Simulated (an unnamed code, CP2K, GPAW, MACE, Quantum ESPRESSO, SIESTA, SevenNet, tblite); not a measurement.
## Finding the fault: CP2K, amorphous polyisobutylene (as short chains C10H22) at 400 K (64 atoms)

Program: CP2K 2026.2, a calculation on a cell of 20 C and 44 H, 8.99 Å³ an atom.

input.inp reads:

```
&GLOBAL
  PROJECT cell
  RUN_TYPE ENERGY_FORCE
  PRINT_LEVEL LOW
&END GLOBAL
&FORCE_EVAL
  METHOD QS
  STRESS_TENSOR ANALYTICAL
  &DFT
    BASIS_SET_FILE_NAME BASIS_MOLOPT
    POTENTIAL_FILE_NAME GTH_POTENTIALS
    &MGRID
      CUTOFF 450
      REL_CUTOFF 50
    &END MGRID
    &QS
      EPS_DEFAULT 1.0E-12
    &END QS
    &SCF
      SCF_GUESS ATOMIC
      EPS_SCF 1.0E-06
      MAX_SCF 25
      &OT
        MINIMIZER CG
        PRECONDITIONER FULL_ALL
        ENERGY_GAP 0.001
      &END OT
      &OUTER_SCF
        EPS_SCF 1.0E-06
        MAX_SCF 1
      &END OUTER_SCF
      &PRINT
        &RESTART OFF
        &END RESTART
      &END PRINT
    &END SCF
    &XC
      &XC_FUNCTIONAL PBE
      &END XC_FUNCTIONAL
    &END XC
    &PRINT
      &MULLIKEN ON
      &END MULLIKEN
      &HIRSHFELD ON
        SHAPE_FUNCTION DENSITY
      &END HIRSHFELD
      &MO_CUBES
        NHOMO 1
        NLUMO 4
        WRITE_CUBE F
      &END MO_CUBES
    &END PRINT
  &END DFT
  &SUBSYS
    &CELL
      A 8.31826 0.00000 0.00000
      B 0.00000 8.31826 0.00000
      C 0.00000 0.00000 8.31826
    &END CELL
    &COORD
      C 9.33081 2.61784 1.74575
      C 9.68936 3.47705 4.39881
      C 7.86029 2.90362 6.33586
      C 8.76618 3.49607 9.09754
      C 7.67858 0.12544 6.65307
      C 5.09626 3.81893 5.68274
      C 4.44675 6.66439 5.78601
      C 3.79221 7.52123 8.52411
      C 1.88094 6.92548 4.36391
      C 6.50893 8.51876 4.66870
[... 50 atom lines left out ...]
      H 10.08674 8.04452 15.18127
      H 12.97746 11.25120 9.24420
      H 10.11975 12.35247 10.39357
      H 10.55202 8.98263 10.08469
    &END COORD
    &KIND C
      BASIS_SET DZVP-MOLOPT-SR-GTH-q4
      POTENTIAL GTH-PBE-q4
    &END KIND
    &KIND H
      BASIS_SET DZVP-MOLOPT-SR-GTH-q1
      POTENTIAL GTH-PBE-q1
    &END KIND
  &END SUBSYS
  &PRINT
    &FORCES ON
    &END FORCES
    &STRESS_TENSOR ON
    &END STRESS_TENSOR
  &END PRINT
&END FORCE_EVAL
```

Started as:

```bash
OMP_NUM_THREADS=2 cp2k.psmp -i input.inp > output.txt
```

Numbers of over 12 decimals in the logs are rounded to 6 here.

What it wrote:

```text
CP2K| version string:                                       CP2K version 2026.2
 CP2K| Input file name                                                 input.inp
 GLOBAL| Basis set file name                                        BASIS_MOLOPT
 GLOBAL| Potential file name                                      GTH_POTENTIALS
 GLOBAL| Run type                                                   ENERGY_FORCE
 GLOBAL| Total number of message passing processes                             1
 GLOBAL| Number of threads for this process                                    2
 TOTAL NUMBERS AND MAXIMUM NUMBERS
  Total number of            - Atomic kinds:                                   2
                             - Atoms:                                         64
                             - Shell sets:                                    64
                             - Shells:                                       232
                             - Primitive Cartesian functions:                320
                             - Cartesian basis functions:                    500
[... lines left out ...]
 Number of electrons:                                                        124
[... lines left out ...]
  Step     Update method    Convergence         Total energy    Change
[... lines left out ...]
  Hartree energy:                                             140.257459
  Exchange-correlation energy:                                -47.906509
  Total energy:                                              -133.829418
  outer SCF iter =    1 RMS gradient =   0.12E-02 energy =       -133.8294178175
  ----------------------------------- OT ---------------------------------------
  Minimizer      : CG                  : conjugate gradient
  Preconditioner : FULL_ALL            : diagonalization, state selective
  Precond_solver : DEFAULT
  Line search    : 2PNT                : 2 energies, one gradient
  stepsize       :    0.15000000                  energy_gap     :    0.00100000
  eps_taylor     :   0.10000E-15                  max_taylor     :             4
  ----------------------------------- OT ---------------------------------------
  Step     Update method    Convergence         Total energy    Change
[...]
- OT LS       0.14E-01    1.5                     -133.8635696094
    24 OT CG       0.14E-01     0.00003097      -133.8635696470 -5.43E-07
     - OT LS       0.83E-02    1.5                     -133.8635697068
    25 OT CG       0.83E-02     0.00002192      -133.8635697650 -1.18E-07
  Leaving inner SCF loop after reaching    25 steps.
  Electronic density on regular grids:       -124.0000000000        0.0000000000
  Core density on regular grids:              123.9999999999       -0.0000000001
  Total charge density on r-space grids:       -0.0000000001
  Total charge density g-space grids:          -0.0000000001
  Overlap energy of the core charge distribution:               0.027087
  Self energy of the core charge distribution:               -328.761013
  Core Hamiltonian energy:                                    102.520052
  Hartree energy:                                             140.258129
  Exchange-correlation energy:                                -47.907825
  Total energy:                                              -133.863570
  outer SCF iter =    2 RMS gradient =   0.22E-04 energy =       -133.8635697650
  outer SCF loop FAILED to converge after    2 iterations or   98 steps
 *   ___                                                                       *
 *  /   \                                                                      *
 * [ABORT]                                                                     *
 *  \___/     SCF run NOT converged. To continue the calculation regardless,   *
 *    |             please set the keyword IGNORE_CONVERGENCE_FAILURE.         *
 *  O/|                                                                        *
 * /| |                                                                        *
```

The job ended after 4.9 min (2 threads of Arm Neoverse V1, shared host; peak memory 0.66 GiB).

Banners, paths, timers and routine set-up lines are dropped from the logs unmarked, and long logs keep their key lines alone; longer cuts are marked.

**Question.** What is wrong with this input?

Coordinates in bohr read as angstrom: coordinates scaled by 1.8897. Mend: give the lengths in ångström, or name the unit.

The run ended unconverged.

[Also dropped from logs without a mark: logging warnings of Python, and SIESTA's first energy breakdown and zero terms.]

[Logs are printed without paths, hosts, clocks, repeated set-up lines and the standing remarks that a program may print on its own settings, such as how far it seeks lower states.]

[Hosts, paths, dates, database ids (printed as entryN), source tags and the programs' standing remarks are cut or masked in the printed files.]

[This study's Quantum ESPRESSO runs used version 7.5.]
